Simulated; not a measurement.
## What ZnBr2 (model cell, started as fluorite) distorts into

Aim: this structure of ZnBr2 (model cell, started as fluorite) is to be tested for unstable modes, and one is followed downhill.

Main program and level: unnamed code; DFT PBE, scalar-relativistic, plane waves, PAW.

Most raw output is cut from this account.

The structure was built from a prototype and need not be the compound's stable phase.

### 1. Starting point

Symmetry: Fm-3m, No. 225, cubic system. Conventional cell: a = 6.759 Å, b = 6.759 Å, c = 6.759 Å, α = 90.00°, β = 90.00°, γ = 90.00°. Zn has 8 Br at 2.93 Å nearest. Br has 4 Zn at 2.93 Å nearest. Farther neighbours and most contacts between anions are not listed.

Structure file:

```cif
data_structure
_symmetry_space_group_name_H-M 'P 1'
_symmetry_Int_Tables_number 1
_cell_length_a 4.7795
_cell_length_b 4.7795
_cell_length_c 4.7795
_cell_angle_alpha 60.000
_cell_angle_beta 60.000
_cell_angle_gamma 60.000
_cell_volume 77.20
loop_
_atom_site_label
_atom_site_type_symbol
_atom_site_fract_x
_atom_site_fract_y
_atom_site_fract_z
_atom_site_occupancy
Zn1 Zn 0.00000 0.00000 0.00000 1
Br2 Br 0.25000 0.25000 0.25000 1
Br3 Br 0.75000 0.75000 0.75000 1
```

### 2. Response at finite wavevector

The cell comes from relaxations at this level that are not shown. Stability and thermal properties need the whole zone. Linear response on a 4×4×4 q mesh gives force constants as far as a supercell of that size would.

Contents of input.yaml:

```yaml
crystal:
  lattice:
    - [0.0, 3.3795944812, 3.3795944812]
    - [3.3795944812, 0.0, 3.3795944812]
    - [3.3795944812, 3.3795944812, 0.0]
  atoms:
    - { symbol: Zn, position: [0.0, 0.0, 0.0] }
    - { symbol: Br, position: [0.25, 0.25, 0.25] }
    - { symbol: Br, position: [0.75, 0.75, 0.75] }
kpoints:
  mp_grid: { grid: [12, 12, 12] }
hamiltonian:
  xc: pbe
scf:
  occupations: { method: methfessel_paxton, width: 0.15 }
output:
  eigenvalues: true
phonons:
  method: dfpt
  qmesh: [4, 4, 4]
  temperatures: { t_max: 1000, t_step: 50 }
  qpath:
    path:
      - [[0.0, 0.0, 0.0], [0.5, 0.0, 0.5], [0.625, 0.25, 0.625]]
      - [[0.375, 0.375, 0.75], [0.0, 0.0, 0.0], [0.5, 0.5, 0.5], [0.5, 0.25, 0.75], [0.5, 0.0, 0.5]]
    npoints: 10
```

Command:

```console
$ dft run input.yaml --threads 4 --pin off --max-ram 7168MiB --backend cpu --events-out ev --progress --plain --runs-dir out
```

Wall time 9.3 min (4 threads of Arm Neoverse V2, shared host); peak memory 4 GiB.

This step gave:

| Property | Result |
| --- | --- |
| volume per atom | 25.73 Å³ |
| gap on the k-mesh | 0 eV |
| sum-rule residual before enforcement | 1.97e-5 eV/Å² |
| lowest frequency on the path | -145.5 cm⁻¹ |
| point group | m-3m |
| highest frequency on the path or at a solved wavevector | 160.9 cm⁻¹ |
| highest optical mode at the zone centre (no LO-TO term) | 112.2 cm⁻¹ |
| lowest optical zone-centre mode | -76.51 cm⁻¹ |
| lowest mode on the q mesh (acoustic modes at Γ apart) | -145.5 cm⁻¹ |

Frequencies (cm⁻¹) solved at each irreducible wavevector; negative means imaginary. Frequencies by wavevector, by row:

| q in reciprocal lattice units | star | mode 1 | mode 2 | mode 3 | mode 4 | mode 5 | mode 6 | mode 7 | mode 8 | mode 9 |
| --- | --- | --- | --- | --- | --- | --- | --- | --- | --- | --- |
| 0 0 0 | 1 | -76.5 | -76.5 | -76.5 | 0 | 0 | 0 | 112.2 | 112.2 | 112.2 |
| 0 0 0.25 | 8 | -77.7 | -77.7 | -30.4 | 51.3 | 51.3 | 107 | 109.1 | 109.1 | 124.4 |
| 0 0 -0.5 | 4 | -81.2 | -81.2 | -47.8 | 85.3 | 85.3 | 96.5 | 96.5 | 103.5 | 120.1 |
| 0 0.25 0.25 | 6 | -88.8 | -88.8 | -59.9 | -59.9 | -33.3 | 97.2 | 130.7 | 132.2 | 132.2 |
| 0 0.25 -0.5 | 24 | -105.2 | -84 | -82.9 | -58 | -53.4 | 94.4 | 132.1 | 134.5 | 147.8 |
| 0 0.25 -0.25 | 12 | -101.1 | -76.8 | -76.6 | 33.7 | 57.9 | 86.5 | 108.1 | 122.1 | 145.5 |
| 0 -0.5 -0.5 | 3 | -145.5 | -104.3 | -104.3 | -81 | -81 | 124.8 | 144.4 | 144.4 | 160.9 |
| 0.25 -0.5 -0.25 | 6 | -127.3 | -119.7 | -79.1 | -43.4 | -43.4 | 103.1 | 103.1 | 152.9 | 155.2 |

Interpolated from a 4×4×4 q mesh. Phonon branches along the path, in cm⁻¹:

| point | branch 1 | branch 2 | branch 3 | branch 4 | branch 5 | branch 6 | branch 7 | branch 8 | branch 9 |
| --- | --- | --- | --- | --- | --- | --- | --- | --- | --- |
| Γ | -76 | -76 | -76 | 0 | 0 | 0 | 112 | 112 | 112 |
| halfway | -89 | -89 | -60 | -60 | -33 | 97 | 131 | 132 | 132 |
| X | -146 | -104 | -104 | -81 | -81 | 125 | 144 | 144 | 161 |
| halfway | -142 | -99 | -97 | -80 | -76 | 115 | 142 | 143 | 160 |
| U | -131 | -89 | -78 | -75 | -62 | 95 | 135 | 137 | 158 |
| jump to K | -131 | -89 | -78 | -75 | -62 | 95 | 135 | 137 | 158 |
| halfway | -85 | -76 | -66 | 44 | 84 | 87 | 96 | 120 | 138 |
| Γ | -76 | -76 | -76 | 0 | 0 | 0 | 112 | 112 | 112 |
| halfway | -78 | -78 | -30 | 51 | 51 | 107 | 109 | 109 | 124 |
| L | -81 | -81 | -48 | 85 | 85 | 96 | 96 | 104 | 120 |
| halfway | -93 | -93 | -79 | -34 | -7 | 99 | 106 | 140 | 142 |
| W | -127 | -120 | -79 | -43 | -43 | 103 | 103 | 153 | 155 |
| halfway | -139 | -109 | -80 | -76 | -69 | 108 | 132 | 148 | 160 |
| X | -146 | -104 | -104 | -81 | -81 | 125 | 144 | 144 | 161 |

Symmetry leaves 8 wavevectors to solve. The lowest mode among them, the acoustic zeros apart, lies at q = (0, -0.5, -0.5) and is imaginary, 145.5i cm⁻¹, so the energy falls along it.

### 3. The mode frozen in, largest atomic shift 0 Å

The mode followed lies at q = (0.25, -0.5, -0.25) with frequency 127.3i cm⁻¹, one of the unstable modes though not the softest. At small amplitude the distorted cell has space group no. 142 by a symmetry search on the positions. The undistorted cell that holds it gives the zero of energy on the same k mesh.

System of this step: ZnBr2 (model cell, started as fluorite). Symmetry: Fm-3m, No. 225, cubic system. The conventional cell has a = 6.759 Å, b = 6.759 Å, c = 6.759 Å, α = 90.00°, β = 90.00°, γ = 90.00°. Zn has 8 Br at 2.93 Å nearest. Nearest to Br lie 4 Zn at 2.93 Å. Farther neighbours and most contacts between anions are not listed.

Contents of input.yaml:

```yaml
crystal:
  lattice:
    - [0.0, 0.0, -6.7591889624]
    - [6.7591889624, 0.0, 0.0]
    - [3.3795944812, -6.7591889624, -3.3795944812]
  atoms:
    - { symbol: Zn, position: [0.5, 0.5, 0.0] }
    - { symbol: Zn, position: [0.0, 0.0, 0.0] }
    - { symbol: Zn, position: [0.25, 0.75, 0.5] }
    - { symbol: Zn, position: [0.75, 0.25, 0.5] }
    - { symbol: Br, position: [0.625, 0.625, 0.25] }
    - { symbol: Br, position: [0.125, 0.125, 0.25] }
    - { symbol: Br, position: [0.375, 0.875, 0.75] }
    - { symbol: Br, position: [0.875, 0.375, 0.75] }
    - { symbol: Br, position: [0.375, 0.375, 0.75] }
    - { symbol: Br, position: [0.875, 0.875, 0.75] }
    - { symbol: Br, position: [0.125, 0.625, 0.25] }
    - { symbol: Br, position: [0.625, 0.125, 0.25] }
kpoints:
  mp_grid: { grid: [6, 6, 6] }
hamiltonian:
  xc: pbe
scf:
  occupations: { method: methfessel_paxton, width: 0.15 }
output:
  forces: true
  stress: true
  eigenvalues: true
```

Elapsed: 10 s, on 4 threads; peak memory 1 GiB; 41 s of CPU time.

Numbers from this step:

| Quantity | Value |
| --- | --- |
| pressure | 0.004798 GPa |
| energy from the undistorted cell | 0 meV/atom |

The run ends at a pressure of 0.00 GPa.

### 4. The mode frozen in, largest atomic shift 0.6 Å

The atoms are moved along the unstable eigenvector, the largest shift by 0.6 Å, with the cell fixed.

Contents of input.yaml:

```yaml
crystal:
  lattice:
    - [0.0, 0.0, -6.7591889624]
    - [6.7591889624, 0.0, 0.0]
    - [3.3795944812, -6.7591889624, -3.3795944812]
  atoms:
    - { symbol: Zn, position: [0.5, 0.5, 0.0] }
    - { symbol: Zn, position: [0.0, 0.0, 0.0] }
    - { symbol: Zn, position: [0.25, 0.75, 0.5] }
    - { symbol: Zn, position: [0.75, 0.25, 0.5] }
    - { symbol: Br, position: [0.625, 0.7137680465, 0.25] }
    - { symbol: Br, position: [0.125, 0.0362319535, 0.25] }
    - { symbol: Br, position: [0.2862319535, 0.875, 0.75] }
    - { symbol: Br, position: [0.9637680465, 0.375, 0.75] }
    - { symbol: Br, position: [0.4637680465, 0.375, 0.75] }
    - { symbol: Br, position: [0.7862319535, 0.875, 0.75] }
    - { symbol: Br, position: [0.125, 0.5362319535, 0.25] }
    - { symbol: Br, position: [0.625, 0.2137680465, 0.25] }
kpoints:
  mp_grid: { grid: [6, 6, 6] }
hamiltonian:
  xc: pbe
scf:
  occupations: { method: methfessel_paxton, width: 0.15 }
output:
  forces: true
  stress: true
  eigenvalues: true
```

The job ended after 11 s (4 threads; peak memory 1 GiB).

This step gave:

- pressure: -0.02205 GPa
- gap on the k-mesh: 0.7112 eV
- energy from the undistorted cell: -237.9 meV/atom

The energy, extrapolated to zero smearing, is -237.94 meV/atom against the undistorted cell.

The run ends at a pressure of -0.02 GPa, with forces up to 0.47 eV/Å.

### 5. Energy along the mode, all amplitudes (two of the runs are shown above)

An imaginary frequency means negative curvature, so the energy should fall and then rise again as anharmonic terms take over.

Numbers from this step:

```
depth at the lowest point sampled  : 237.9 meV/atom
largest atomic shift at that point : 0.6 Å
```

Energy from the parent against largest atomic shift:

| largest atomic shift (Å) | energy from the parent (meV/atom) |
| --- | --- |
| 0.000 | 0 |
| 0.040 | -2.52 |
| 0.080 | -9.81 |
| 0.140 | -28.3 |
| 0.220 | -63.0 |
| 0.320 | -114 |
| 0.450 | -179 |
| 0.600 | -238 |

Displacement at unit largest shift by atom:

| atom | x (Å) | y (Å) | z (Å) | size |
| --- | --- | --- | --- | --- |
| Zn1 | 0.00 | 0.00 | 0.00 | 0.00 |
| Zn2 | 0.00 | 0.00 | 0.00 | 0.00 |
| Zn3 | 0.00 | 0.00 | 0.00 | 0.00 |
| Zn4 | 0.00 | 0.00 | 0.00 | 0.00 |
| Br5 | 1.00 | 0.00 | 0.00 | 1.00 |
| Br6 | -1.00 | 0.00 | 0.00 | 1.00 |
| Br7 | 0.00 | 0.00 | 1.00 | 1.00 |
| Br8 | 0.00 | 0.00 | -1.00 | 1.00 |
| Br9 | 0.00 | 0.00 | -1.00 | 1.00 |
| Br10 | 0.00 | 0.00 | 1.00 | 1.00 |
| Br11 | -1.00 | 0.00 | 0.00 | 1.00 |
| Br12 | 1.00 | 0.00 | 0.00 | 1.00 |

The lowest of the steps tried is the last one, at 0.6 Å, 238 meV/atom below the parent; the bottom of the well need not coincide with a step.

### 6. Relaxation from the frozen mode

Starting from the lowest point found, all atoms and the cell are let go, so that strain and other modes of the same symmetry can join in.

input.yaml, as its differences from that of step 4:

```diff
@@ -28 +28,10 @@
   eigenvalues: true
+  write_density: true
+  write_potential: true
+  elf: true
+  volumetric_format: npy
+relax:
+  adjacent_minimum: "off"
+  f_tol: 0.002
+  max_steps: 120
+  cell: { stress_tol: 0.03 }
```

Elapsed: 3.2 min, on 4 threads; peak memory 1.1 GiB; 13 min of CPU time.

Step by step:

| step | energy less that of the first step (eV) | largest force component (eV/Å) | pressure (GPa) | volume (Å³) |
| --- | --- | --- | --- | --- |
| 1 | 0.0000 | 0.4685 | -0.02 | 308.80 |
| 2 | -0.7859 | 0.2932 | -0.98 | 326.91 |
| 3 | -0.9856 | 0.0231 | 2.83 | 309.25 |
| 4 | -1.2205 | 0.0000 | 0.36 | 332.88 |
| 5 | -1.3121 | 0.0384 | -0.23 | 347.07 |
| 6 | -1.3177 | 0.0015 | -0.11 | 347.99 |
| 7 | -1.3183 | 0.0004 | 0.01 | 346.68 |
| 8* | -1.3445 | 0.0004 | 0.14 | 346.68 |
| 9 | -1.3489 | 0.0018 | 0.05 | 349.34 |
| 10 | -1.3499 | 0.0011 | 0.00 | 351.10 |
| 11 | -1.3499 | 0.0001 | 0.00 | 351.41 |
| 12* | -1.3509 | 0.0002 | 0.00 | 351.41 |

Relaxation steps marked * repeat the geometry before them on a plane-wave basis chosen anew for their cell, so energy and pressure can jump there.

The run keeps the 16 symmetry operations that it works with, so distortions that break them were not tested.

| cell as run | before | after | change |
| --- | --- | --- | --- |
| a (Å) | 6.759 | 7.691 | +13.8 % |
| b (Å) | 6.759 | 7.691 | +13.8 % |
| c (Å) | 8.278 | 8.054 | -2.7 % |
| α (°) | 65.91 | 61.48 | -6.7 % |
| β (°) | 65.91 | 61.48 | -6.7 % |
| volume (Å³/atom) | 25.73 | 29.28 | +13.8 % |

The atoms that moved most (Å, as changes of fractional coordinates times the final cell):

| atom | dx | dy | dz | length |
| --- | --- | --- | --- | --- |
| Br8 | 0.000 | 0.000 | -0.750 | 0.750 |
| Br10 | 0.000 | 0.000 | 0.750 | 0.750 |
| Br9 | 0.000 | 0.000 | -0.750 | 0.750 |
| Br5 | 0.750 | 0.000 | 0.000 | 0.750 |
| Br7 | 0.000 | 0.000 | 0.750 | 0.750 |
| Br11 | -0.750 | 0.000 | 0.000 | 0.750 |
| Br12 | 0.750 | 0.000 | 0.000 | 0.750 |
| Br6 | -0.750 | 0.000 | 0.000 | 0.750 |

The relaxed structure:

```xyz
12
Lattice="0.0000 0.0000 -7.6914 7.6914 0.0000 0.0000 3.8457 -5.9403 -3.8457" Properties=species:S:1:pos:R:3 pbc="T T T"
Zn    3.8457    0.0000   -3.8457
Zn    0.0000    0.0000    0.0000
Zn    7.6914   -2.9701   -3.8457
Zn    3.8457   -2.9701   -7.6914
Br    7.2018   -1.4851   -5.7686
Br    0.4897   -1.4851   -1.9229
Br    9.6143   -4.4552   -4.3354
Br    5.7686   -4.4552  -11.0475
Br    5.7686   -4.4552   -7.2018
Br    9.6143   -4.4552   -8.1811
Br    4.3354   -1.4851   -1.9229
Br    3.3560   -1.4851   -5.7686
```

This step gave:

* pressure: -0.002828 GPa
* volume per atom: 29.28 Å³
* gap on the k-mesh: 0.9532 eV

Valence density in the ac plane of the conventional cell at fractional y = 0.000, with atoms of Zn within 0.2 Å of it. It is the smooth field of the valence electrons, not physical close to the nuclei.

Ten steps, logarithmic in the rise over the least value, from '0' (0 e/Å³) to '9' (26 e/Å³), each cell a mean:
```
852000000000000000137
210000000000000000012
000000000000000000000
000000000011000000000
000000001344200000000
000000002698410000000
000011112587311111000
001223221222122332100
001233321100123333210
111233321000123333211
431222210000012222124
962111000000000011148
852000000000000000137
210000000000000000012
000000000000000000000
000000000011000000000
000000001344200000000
000000002698410000000
000011112587311111000
001223221222122332100
001233321100123333210
111233321000123333211
431222210000012222124
962111000000000011148
```
Columns run along a (7.7 Å), rows up along c (11.9 Å), edges of the conventional cell, whose origin can differ from the input's. Atoms in or near the plane, at fractional coordinates: Zn at (0.00, 0.50), Zn at (0.00, 0.00), Zn at (0.50, 0.25), Zn at (0.50, 0.75).

ELF in the ac plane of the conventional cell at fractional y = 0.000, with atoms of Zn within 0.2 Å of it. It is the smooth field of the valence electrons, not physical close to the nuclei.

Ten even steps from '0' (0.00) to '9' (0.88), each cell a mean:
```
001111100000000111110
111000000000000000111
110000000000000000011
000000001111100000000
000000011111110000000
000123211000111232000
014788631000125787520
037999974111269999851
138986797311589679961
126987998301699779841
113699996201489998421
001256652000136763110
001111100000000111110
111000000000000000111
110000000000000000011
000000001111100000000
000000011111110000000
000123211000111232000
014788631000125787520
037999974111269999851
148986897311589669961
126987998301699879841
113699996201489998421
001256652000136763110
```
Columns run along a (7.7 Å), rows up along c (11.9 Å), edges of the conventional cell, whose origin can differ from the input's. Atoms in or near the plane, at fractional coordinates: Zn at (0.00, 0.50), Zn at (0.00, 0.00), Zn at (0.50, 0.25), Zn at (0.50, 0.75).

Electrostatic potential energy in the ac plane of the conventional cell at fractional y = 0.000, with atoms of Zn within 0.2 Å of it. With pseudopotentials it is smooth inside the atoms' cores, unlike the true potential.

Ten even steps from '0' (-45 eV) to '9' (9 eV), each cell a mean:
```
126899999999999999741
568999999999999999876
999999999999999999999
999999999888999999999
999999997534689999999
999999985201379999999
999999986211478999999
999864588656787457999
998600068999972003899
888610279999984004888
357876799999998778864
025899999999999999731
126899999999999999741
568999999999999999876
999999999999999999999
999999999888999999999
999999997534689999999
999999985201379999999
999999886211478999999
999864588656787457999
998600068999972003899
888610279999984004888
357876799999998778864
025899999999999999731
```
Columns run along a (7.7 Å; values clipped at the 3rd and 97th percentile), rows up along c (11.9 Å), edges of the conventional cell, whose origin can differ from the input's. Atoms in or near the plane, at fractional coordinates: Zn at (0.00, 0.50), Zn at (0.00, 0.00), Zn at (0.50, 0.25), Zn at (0.50, 0.75).

The distorted start has space group I4_1/acd; the relaxation ends in I4_1/acd.

### 7. The phases reached

The phases reached along the modes that were followed are set side by side.

Energies are those of the first relaxation, on the mesh of the frozen mode; space group, volume and gap are those of the last relaxation. Phases, by row:

| mode frozen in | space group | energy from parent (meV/atom) | volume (Å³/atom) | gap on mesh (eV) | lowest zone-centre optical mode (cm⁻¹) | largest shift (Å) |
| --- | --- | --- | --- | --- | --- | --- |
| parent | Fm-3m | 0 | 25.73 | 0 | – | – |
| q = (0, -0.5, -0.5), 145i cm⁻¹ | P4_2/nmc | -592.1 | 34.3 | 3.054 | 6 | 1.875 |
| q = (0.25, -0.5, -0.25), 127i cm⁻¹ | I4_1/acd | -350.5 | 29.28 | 0.953 | – | 1.433 |

### 8. Summary of results

```json
{"unstable mode of the parent": "q = (0.25, -0.5, -0.25), 127i cm⁻¹", "depth at the lowest point sampled": "238 meV/atom", "largest atomic shift at that point": "0.6 Å", "space group reached (within 0.01 Å)": "I4_1/acd", "energy gained over the parent (first relaxation, on the mesh of the frozen mode)": "351 meV/atom", "volume per atom, phase reached": "29.3 Å³", "gap on the k-mesh, phase reached": "0.953 eV"}
```

Along this mode the structure falls into I4_1/acd, 351 meV/atom below the parent. At the parent's cell the well is 237.9 meV/atom deep on the steps tried, with its lowest point at a shift of 0.6 Å. That is the last step tried, so the steps alone don't bracket the bottom of the well. Relaxing atoms and cell changes the gain by +112.57 meV/atom against the lowest step (energies at zero smearing). The modes of the phase reached were not computed on this path. Of the 2 patterns followed to their end from this parent, this one ends 242 meV/atom above the lowest, P4_2/nmc. Each path keeps the symmetry of its pattern, so a lower phase may lie along a pattern not tried. With no gap, or one that is small against the smearing, the frequencies hang on the k mesh and the smearing, most of all near Kohn anomalies. The volume moved by more than a tenth on the k mesh of the start, so the energy gain is rough. A semilocal functional can close a gap that the real compound would have, so the metallic treatment may be an artefact of the level. The starting cell was built on a prototype and not taken from a measurement, so the phase need not exist.

[Logs are printed without paths, hosts, clocks, repeated set-up lines and the standing remarks that a program may print on its own settings, such as how far it seeks lower states.]

[Hosts, paths, dates, database ids (printed as entryN), source tags and the programs' standing remarks are cut or masked in the printed files.]
